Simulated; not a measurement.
# 1T-CoClBr monolayer in a perpendicular field, part 3 of 3

What dipole does a perpendicular field induce in the 1T-CoClBr monolayer? A positive field points along +c.

Plane-wave DFT, PBE-D3(BJ), built-in PAW.

So far, work function, upper face (eV): step 3 (single point, field 0) 5.81.

## (5) Single point, field -0.1 V/Å

File input.yaml:

```yaml
crystal:
  lattice:
    - [3.4876511368, 0.0, 0.0]
    - [-1.7438255684, 3.020394484, 0.0]
    - [0.0, 0.0, 20.6289941593]
  atoms:
    - { symbol: Br, position: [0.6666666667, 0.3333333333, 0.4362791482], spin: 0.01 }
    - { symbol: Co, position: [0.0, 0.0, 0.5044824366], spin: 0.92 }
    - { symbol: Cl, position: [0.3333333333, 0.6666666667, 0.5637208518], spin: 0.03 }
magnetization:
  spin_polarized: true
kpoints:
  mp_grid: { grid: [18, 18, 1] }
  band_path:
    path: [[0, 0, 0], [0.5, 0, 0], [0.33333333, 0.33333333, 0], [0, 0, 0]]
    npoints: 16
hamiltonian:
  xc: pbe
  dispersion: d3bj
scf:
  occupations: { method: fermi_dirac, width: 0.02585 }
  convergence: { dr2_threshold: 1.0e-10 }
efield:
  axis: 3
  dipole_correction: true
  ramp_position: 0.97
  ramp_width: 0.06
  amplitude: -0.1
output:
  write_potential: true
  write_density: true
  volumetric_format: npy
```

On the command line:

```console
dft run input.yaml --threads 2 --pin off --max-ram 3072MiB --backend cpu --events-out ev --progress --plain --runs-dir out
```

Numbers of over 12 decimals in the logs are rounded to 6 here.

Log:

```text
[...]
Crystal: 3 atoms, lattice volume = 217.308 Å³
Basis set: ecut = 420 eV, 4251 PW (Γ)
Bands: 20, of which v1, the nominal top of the filled ones, is band 16 counted from 1 (15 counted from 0)
Symmetry: 6 space group operations
k-points: 37 of 324 (time reversal used)
[...]
Starting moments: Σ|m| = 0.96 μB on 3 of 3 sites
[...]
k-point 0 ↑: bands = [... 12 lower, -4.4266, -3.9694, -3.9694, -2.0602, -2.0602, 2.1097, 3.0740, 3.2365]
  k-point 1 ↑: bands = [... 12 lower, -4.4952, -3.9366, -3.8961, -2.1909, -2.0895, 2.2286, 3.1322, 3.3759]
  k-point 2 ↑: bands = [... 12 lower, -4.4510, -3.8968, -3.7747, -2.5105, -2.1647, 2.5401, 3.2721, 3.6551]
  k-point 36 ↓: bands = [... 12 lower, -2.3515, -2.2436, -2.0996, -0.7267, -0.4803, 4.2547, 5.7990, 6.0302]
[key lines of the parts left out:]
SCF converged after 15 iterations
Magnetization: 2.9613 μB (16.9807 up, 14.0193 down)
Free energy (F): -8990.494719 eV
Fermi energy:    -2.097407 eV
Dipole field:    D = -0.034711 V/Å  (p = -0.041684 e·Å, saw-weighted, corrected)
```

Run time: 32 s. Hardware: 2 threads of Intel Xeon Platinum 8375C at 2.90GHz (Ice Lake), shared host; peak memory 0.73 GiB.

The dipole is -0.0417 e·Å, -0.0250 e·Å from its value without field.

## (6) Response, atoms held

This step: plane-wave DFT, PBE-D3(BJ), built-in PAW; response to a field along the normal, atoms held.

The dipoles give the slope, and the difference of two potentials shows where the field is screened.

This step gave:

```
equivalent conductor thickness p/(ε₀AE) : 4.300 Å
distance between the outer atoms        : 2.629 Å
```

The dipole of the cell by applied field:

```
applied field (V/Å)  dipole of the cell (e·Å)
            -0.1000                   -0.0417
             0.0000                   -0.0167
             0.1000                   0.00838
```

The total moment stays at 2.96 μB for applied field from -0.1 to 0.1 V/Å.

Local field over the applied field, running mean. From the potentials at -0.1 and 0.1 V/Å; running mean over 2.5 Å. The local field over applied field by z:

```
z (Å)  local field over applied field
 4.01                           1.000
 4.44                           0.999
 4.87                           0.998
 5.30                           0.994
 5.73                           0.985
 6.16                           0.962
 6.59                           0.911
 7.02                           0.817
 7.45                           0.686
 7.88                           0.536
 8.31                           0.382
 8.74                           0.249
 9.17                           0.159
 9.60                           0.117
10.03                           0.102
10.60                           0.116
11.03                           0.157
11.46                           0.225
11.89                           0.327
12.32                           0.458
12.75                           0.605
13.18                           0.746
13.61                           0.863
14.04                           0.939
14.47                           0.976
14.90                           0.991
15.33                           0.997
15.76                           0.999
16.19                           1.000
16.62                           1.000
```

Electrons, planar mean, per unit field. Induced electron density against z:

z (Å), induced electron density (e/Å³ per V/Å) and a bar from the least value:
```
     4.01    0.00000 ###############
     4.30    0.00000 ###############
     4.73    0.00001 ###############
     5.01    0.00001 ###############
     5.44    0.00003 ################
     5.73    0.00006 ################
     6.02    0.00013 ################
     6.45    0.00032 #################
     6.73    0.00059 ##################
     7.02    0.00103 ####################
     7.45    0.00218 #########################
     7.74    0.00314 #############################
     8.17    0.00345 ##############################
     8.45    0.00222 #########################
     8.74    0.00133 #####################
     9.17    0.00088 ###################
     9.45   -0.00004 ###############
     9.74   -0.00109 ###########
    10.17   -0.00072 ############
    10.46   -0.00030 ##############
    10.89    0.00089 ###################
    11.17   -0.00002 ###############
    11.46   -0.00064 #############
    11.89   -0.00165 ########
    12.18   -0.00279 ####
    12.46   -0.00363 
    12.89   -0.00264 ####
    13.18   -0.00166 ########
    13.61   -0.00071 ############
    13.90   -0.00038 ##############
    14.18   -0.00020 ###############
    14.61   -0.00007 ###############
    14.90   -0.00004 ###############
    15.19   -0.00002 ###############
    15.62   -0.00001 ###############
    15.90    0.00000 ###############
    16.33    0.00000 ###############
    16.62    0.00000 ###############
```

By hand: between -0.1 and 0.1 V/Å the dipole changes by 0.05006 e·Å, a slope of 0.2503 e·Å²/V. A perfect conductor of thickness t has p = ε₀AEt, so t = 180.95 × 0.2503 / 10.534 = 4.30 Å (e/ε₀ = 180.95 V·Å, A in Å²).

The induced dipole is that of a conductor 4.30 Å thick.

## (7) Results

* gap without field: none
* work function, upper face: 5.81 eV
* step between the vacuum levels: 0.286 eV
* equivalent conductor thickness, atoms held: 4.30 Å

In words: The induced dipole equals that of a perfect conductor 4.30 Å thick, while the outer atoms lie 2.63 Å apart. The two faces differ: the vacuum level above lies 0.29 eV higher than the one below. There is no gap over 0.03 eV, with or without the field. For an open d or f shell that can be the fault of a semilocal functional without a Hubbard term. The magnetic order is the one reached from the typed start; other orders were not compared. Spin-orbit coupling is left out.

[Logs are printed without paths, hosts, clocks, repeated set-up lines and the standing remarks that a program may print on its own settings, such as how far it seeks lower states.]

[Hosts, paths, dates, database ids (printed as entryN), source tags and the programs' standing remarks are cut or masked in the printed files.]

[Maps of the electrostatic potential energy from the program leave out the sawtooth potential of an applied field or a dipole correction, so their vacuum need not be flat; planar profiles and work functions include it.]
